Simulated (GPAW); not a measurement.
Entries from a set of simulations; values are calculated unless marked as measured.

**Ga K-edge XANES of zinc-blende (GaAs)₁₋ₓ(GaP)ₓ at x = 0.75**

The cell holds 16 atoms: 8 Ga, 6 P and 2 As. Its edges and angles: a = 7.780 Å, b = 7.780 Å, c = 7.780 Å, α = 60.0°, β = 60.0°, γ = 60.0°. 16-atom zinc-blende cell, 6 of 8 As sites taken by P at random, lattice constants typed for the ends and interpolated (Vegard), atoms relaxed.

* method: X-ray absorption from dipole matrix elements to empty bands, plane-wave PAW PBE (and 2 further levels or steps)
* program: GPAW 26.7.0
* settings of one run: absorber element Ga, edge K, core hole XCH, cutoff 400 eV, 3×3×3 k-mesh, smearing width 0.04 eV, charge keyword -1 e, hole distance 7.78 Å, k mesh spectrum 4×4×4, empty bands 171, core width tabulated 1.82 eV
* cost: 4 runs, 5.6 min in all on 4 MPI ranks of Intel Xeon Platinum 8488C (Sapphire Rapids), shared host (the runs of this entry)
* absorber and edge: Ga K, atom 1 of the ground-state input (counted from 1)
* surroundings: 3 P at 2.37 Å and 1 As at 2.43 Å (distorted tetrahedral)
* highest intensity below 24 eV: 4.0 eV above the zero, height 1.74

The Ga K edge of atom 1, with 3 P at 2.37 Å and 1 As at 2.43 Å (distorted tetrahedral), has its highest intensity of the first 24 eV at 4.0 eV above the zero, 1.7 times the mean level of the first 20 eV (Gaussian full width 1.82 eV up to 4 eV, rising linearly to 3.5 eV at 25 eV). The script folds with a Gaussian, whereas the core hole's own line is a Lorentzian, so the onset is too steep and the first peak too high.

[Hosts, paths, dates, database ids (printed as entryN), source tags and the programs' standing remarks are cut or masked in the printed files.]

[Lists of maxima count a maximum above −3 eV only where it reaches 4 % of the highest in the window and stands out from its surroundings by 2 % of it (1.5 % where it reaches 55 %); shoulders and weaker maxima are passed over, and of the rest the first, up to two pre-edge ones and the few strongest are named.]
